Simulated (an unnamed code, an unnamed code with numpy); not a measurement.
# SiC (2H polytype, cell built by hand): band edges, effective masses and transport, part 3 of 3

How do electrons and holes move in SiC (2H polytype, cell built by hand)? Find the band edges, their curvature and the transport coefficients against doping.

unnamed code; DFT r2SCAN, scalar-relativistic, plane waves, PAW; PAW set soft_1.

So far, gap on the ground-state mesh (eV): step 2 (a first look on a coarse mesh) 2.64; step 3 (relaxing cell and atoms, k-mesh 9×9×4, smearing width 0.02 eV) 2.65; step 8 (k-mesh 9×9×4, smearing width 0.01 eV, other band count) 2.65.

### Step 9. Boltzmann transport at constant relaxation time

The bands are interpolated by star functions and summed on a fine mesh. With rigid bands and one relaxation time τ, the Seebeck coefficient is free of τ and the conductivities scale with it.

This step: DFT r2SCAN, scalar-relativistic, plane waves, PAW; PAW set soft_1 (unnamed code with numpy post-processing).

This step gave:

```yaml
hole_density_of_states_mass_at_300_k: 2.06 m_e, all valleys
electron_density_of_states_mass_at_300_k: 0.595 m_e, all valleys; rough where light
gap_used: 2.651 eV
```

Rigid bands, constant relaxation time; rows that the mesh does not resolve are left out; y agrees with x. Transport, by row, the first 40 of 47 rows:

```csv
T (K),"doping (cm^-3, + holes)",mu - E_VBM (eV),S x (uV/K),S z (uV/K),sigma/tau x (1/(Ω m s)),sigma/tau z (1/(Ω m s)),kappa_e/tau x (W/(m K s)),kappa_e/tau z (W/(m K s)),S² sigma/tau x (W/(m K² s)),S² sigma/tau z (W/(m K² s)),"R_H, B along z (cm³/C)",Lorenz number (1e-8 V²/K²),conductivity mass (m_e),minority/majority carriers,mean S with tau ~ 1/DOS (uV/K)
300,-1.00e21,3.226,-32,-24.2,5.61e19,9.15e19,4.47e14,6.66e14,5.76e10,5.34e10,-0.00604,2.55,0.415,4.80e-56,12.5
300,-3.00e20,2.928,-37,-37.7,1.89e19,3.05e19,1.34e14,2.15e14,2.59e10,4.34e10,-0.0208,2.36,0.371,1.60e-50,-21.1
300,-1.00e20,2.782,-77.2,-74.2,6.55e18,1.08e19,4.34e13,7.15e13,3.91e10,5.95e10,-0.0616,2.21,0.354,1.40e-47,-51.3
300,-1.00e19,2.656,-233.8,-227.9,6.38e17,1.12e18,3.69e12,6.33e12,3.48e10,5.80e10,-0.62,1.91,0.353,1.80e-44,-193.2
300,-3.00e18,2.619,-333.3,-327.1,1.90e17,3.36e17,1.08e12,1.85e12,2.11e10,3.60e10,-2.07,1.86,0.354,2.50e-43,-290.4
300,-1.00e18,2.589,-426.8,-420.4,6.33e16,1.12e17,3.55e11,6.14e11,1.15e10,1.99e10,-6.2,1.85,0.354,2.40e-42,-383.2
300,-1.00e17,2.529,-624.7,-618.3,6.33e15,1.12e16,3.54e10,6.12e10,2.47e9,4.30e9,-62,1.84,0.354,2.40e-40,-580.7
300,1.00e17,0.1708,776.2,779,2.41e15,2.00e15,1.33e10,1.24e10,1.45e9,1.21e9,97.6,1.91,1.24,2.40e-40,736.2
300,1.00e18,0.1112,577.8,580.7,2.41e16,2.00e16,1.33e11,1.24e11,8.04e9,6.74e9,9.75,1.91,1.24,2.40e-42,537.8
300,3.00e18,0.0825,483.2,486.3,7.23e16,6.00e16,4.01e11,3.73e11,1.69e10,1.42e10,3.24,1.91,1.24,2.70e-43,443.3
300,1.00e19,0.0503,379.9,383.4,2.42e17,2.00e17,1.35e12,1.25e12,3.49e10,2.94e10,0.967,1.92,1.24,2.30e-44,340.1
300,3.00e19,0.019,286.5,291.2,7.31e17,6.04e17,4.14e12,3.84e12,6.00e10,5.12e10,0.317,1.96,1.23,2.30e-45,247.1
300,1.00e20,-0.0221,188.3,196.5,2.47e18,2.04e18,1.48e13,1.36e13,8.77e10,7.90e10,0.0903,2.06,1.21,1.40e-46,150.5
300,3.00e20,-0.0774,113.9,126.7,7.43e18,6.46e18,4.94e13,4.55e13,9.64e10,1.04e11,0.0269,2.26,1.19,5.50e-48,80.1
300,1.00e21,-0.1838,63.3,69.2,2.51e19,2.54e19,1.77e14,1.75e14,1.01e11,1.21e11,0.00695,2.33,1.12,2.70e-50,42.6
600,-1.00e21,3.21,-65.1,-47.3,5.81e19,8.95e19,1.01e15,1.38e15,2.46e11,2.01e11,-0.00582,2.75,0.411,2.10e-28,5.5
600,-3.00e20,2.92,-73.8,-74.3,1.86e19,3.01e19,2.55e14,4.12e14,1.01e11,1.66e11,-0.0208,2.28,0.377,2.00e-25,-43.6
600,-1.00e20,2.766,-135.9,-133.5,6.45e18,1.06e19,7.83e13,1.30e14,1.19e11,1.88e11,-0.0619,2.03,0.36,1.10e-23,-98.6
600,-3.00e19,2.665,-226.2,-222.1,1.94e18,3.24e18,2.20e13,3.67e13,9.92e10,1.60e11,-0.206,1.89,0.356,2.70e-22,-183.6
600,-1.00e19,2.597,-316.8,-312,6.45e17,1.09e18,7.14e12,1.20e13,6.47e10,1.06e11,-0.618,1.84,0.356,3.00e-21,-272
600,-3.00e18,2.531,-419.1,-414.1,1.93e17,3.27e17,2.12e12,3.56e12,3.39e10,5.60e10,-2.06,1.82,0.356,3.60e-20,-373.4
600,-1.00e18,2.473,-513.3,-508.2,6.44e16,1.09e17,7.05e11,1.18e12,1.70e10,2.82e10,-6.19,1.82,0.355,3.30e-19,-467.4
600,-1.00e17,2.353,-711.6,-706.4,6.44e15,1.09e16,7.04e10,1.18e11,3.26e9,5.44e9,-61.9,1.82,0.355,3.40e-17,-665.5
600,1.00e17,0.392,869,883.1,2.48e15,2.22e15,2.97e10,2.87e10,1.87e9,1.73e9,82.2,2.04,1.18,3.40e-17,820.5
600,1.00e18,0.2728,670.6,684.7,2.48e16,2.22e16,2.97e11,2.87e11,1.11e10,1.04e10,8.21,2.05,1.18,3.40e-19,622.1
600,3.00e18,0.2158,576,590.1,7.44e16,6.67e16,8.91e11,8.62e11,2.47e10,2.32e10,2.74,2.05,1.18,3.70e-20,527.6
600,1.00e19,0.1529,472.6,486.7,2.48e17,2.22e17,2.98e12,2.88e12,5.54e10,5.27e10,0.819,2.05,1.18,3.30e-21,424.2
600,3.00e19,0.0941,378.8,393,7.44e17,6.70e17,8.98e12,8.68e12,1.07e11,1.04e11,0.271,2.06,1.17,3.50e-22,330.7
600,1.00e20,0.025,278.3,292.7,2.49e18,2.26e18,3.05e13,2.94e13,1.93e11,1.94e11,0.0796,2.08,1.17,2.80e-23,231.3
600,3.00e20,-0.0506,193,206.6,7.50e18,7.05e18,9.48e13,9.14e13,2.79e11,3.01e11,0.0252,2.13,1.15,2.10e-24,149.2
600,1.00e21,-0.1715,115.4,122.8,2.54e19,2.58e19,3.34e14,3.35e14,3.38e11,3.89e11,0.00699,2.18,1.1,6.20e-26,82.2
900,-1.00e21,3.186,-100.2,-73.5,5.97e19,8.73e19,1.65e15,2.04e15,6.00e11,4.71e11,-0.0056,2.87,0.409,5.20e-19,-4
900,-3.00e20,2.904,-114.1,-109.8,1.84e19,2.96e19,4.17e14,6.06e14,2.39e11,3.57e11,-0.0206,2.41,0.382,6.60e-17,-64.3
900,-1.00e20,2.738,-182.3,-178.9,6.33e18,1.03e19,1.22e14,1.89e14,2.10e11,3.31e11,-0.0619,2.09,0.368,1.70e-15,-134.5
900,-3.00e19,2.613,-276.9,-272.9,1.91e18,3.15e18,3.45e13,5.46e13,1.47e11,2.35e11,-0.206,1.97,0.363,2.80e-14,-227.4
900,-1.00e19,2.519,-369,-364.7,6.39e17,1.06e18,1.13e13,1.80e13,8.70e10,1.41e11,-0.619,1.93,0.362,2.80e-13,-318.7
900,-3.00e18,2.422,-471.8,-467.4,1.92e17,3.18e17,3.36e12,5.36e12,4.27e10,6.94e10,-2.06,1.92,0.362,3.30e-12,-421.2
900,-1.00e18,2.336,-566.2,-561.8,6.39e16,1.06e17,1.12e12,1.78e12,2.05e10,3.34e10,-6.19,1.91,0.362,3.00e-11,-515.6
900,-1.00e17,2.157,-764.5,-760.1,6.39e15,1.06e16,1.12e11,1.78e11,3.73e9,6.12e9,-61.9,1.91,0.362,3.00e-9,-713.8
900,1.00e17,0.6352,927,940.4,2.51e15,2.41e15,4.51e10,4.46e10,2.16e9,2.13e9,75.7,2.02,1.14,3.00e-9,876.1
```

Mean of the diagonal. Seebeck coefficient against p-type doping:

```csv
p-type doping (cm^-3),300 K (μV/K),600 K (μV/K),900 K (μV/K)
1.0e17,777,874,932
1.0e18,579,675,733
3.0e18,484,581,638
1.0e19,381,477,535
3.0e19,288,384,441
1.0e20,191,283,339
3.0e20,118,198,249
1.0e21,65.3,118,158
```

The density of states has structure finer than the step of the table below, so its rows give means over 0.2 eV, whole bins alone (the curve runs from -1.5 to 4.14 eV). Peaks (eV: height): -1.48: 1.96, -1.04: 1.34, -1.00: 1.25, 4.10: 1.51.

The density of states by energy, zero at the valence-band maximum; means over each step:

```csv
energy (eV),density of states (states/eV/cell)
-1.4,1.77
-1.2,1.40
-1.0,1.10
-0.8,0.895
-0.6,0.704
-0.4,0.556
-0.2,0.360
0.0,0.0780
0.2,0
0.4,0
0.6,0
0.8,0
1.0,0
1.2,0
1.4,0
1.6,0
1.8,0
2.0,0
2.2,0
2.4,0
2.6,0.00470
2.8,0.0470
3.0,0.0799
3.2,0.142
3.4,0.366
3.6,0.691
3.8,0.935
4.0,1.20
```

Settings: bands on 18×18×8 points, 1203 star functions (5 a point), sums on 105×105×55; no shift of the gap.

The thermal density-of-states mass of electrons, 0.59 mₑ, agrees with 0.57 mₑ from the curvature and the valley count.

### Step 10. Outcome

```json
{"gap": "2.651 eV, indirect", "valence-band maximum": "Γ", "conduction-band minimum": "K", "electron masses (mₑ)": "0.258, 0.428, 0.428", "electron valleys": "2", "hole masses along [100], from the top branch down (mₑ)": "2.28, 0.307, 1.3", "hole masses along [001], from the top branch down (mₑ)": "1.47, 1.47, 0.193", "Seebeck coefficient at 300 K, n-type 1e19 cm⁻³ (x, y, z)": "-234, -234, -228 µV/K", "Seebeck coefficient at 300 K, p-type 1e19 cm⁻³ (x, y, z)": "380, 380, 383 µV/K"}
```

**Reading.** SiC (2H polytype, cell built by hand) has an indirect gap of 2.65 eV at this level, from Γ to K, with conductivity masses of 0.35 mₑ (from the curvature) for electrons and 1.2 mₑ (thermal average) for holes. The conduction valley is anisotropic: its heaviest mass is 1.7 times its lightest. The valence top is 2-fold degenerate, so holes have several branches whose masses depend on direction. At 1e20 cm⁻³ and 300 K the power factor over τ is larger for holes, by a factor of 1.8; equal relaxation times are assumed, which favours heavy bands. Between 1e17 and 1e18 cm⁻³ the Seebeck coefficient of holes falls by 198 µV/K, the (k/e) ln 10 = 198 µV/K a decade of a non-degenerate gas. The Lorenz number goes from 1.91 there (1.86 for one parabolic band at constant τ) to 2.33 at 1e21 cm⁻³, near the degenerate limit of 2.44, in 1e-8 V²/K². Semilocal functionals usually give gaps that are too small, and light masses that are too light along with them. The PAW files were made for PBE, whichever functional acts on the valence electrons. The cell was built by hand with ideal stacking and relaxed free-standing, without a substrate.

Measured cost of this study's runs, whether or not they are used above (unnamed code, r2SCAN, SiC, 4 atoms, cutoff 500 eV), all on 4 threads of Intel Xeon at 2.50GHz (Skylake/Cascade Lake), shared host:

| run | k-mesh | dense mesh | runs | wall time |
| --- | --- | --- | --- | --- |
| SCF | 6×6×4 | – | 1 | 2.6 s |
| cell relaxation | 9×9×4 | – | 2 | 11 to 15 s each |
| SCF, dense-mesh levels and bands, from a saved state | 9×9×4 | 18×18×8 | 1 | 10 s |
| SCF and states at listed k-points, from a saved state | 9×9×4 | – | 3 | 3.4 to 10 s each |

Each time is that of one step. Some steps read the files of earlier runs, which need not all be listed here.

[Launcher and loader lines and one remark on files are left out of these logs.]

[Logs are printed without paths, hosts, clocks, repeated set-up lines and the standing remarks that a program may print on its own settings, such as how far it seeks lower states.]

[Hosts, paths, dates, database ids (printed as entryN), source tags and the programs' standing remarks are cut or masked in the printed files.]
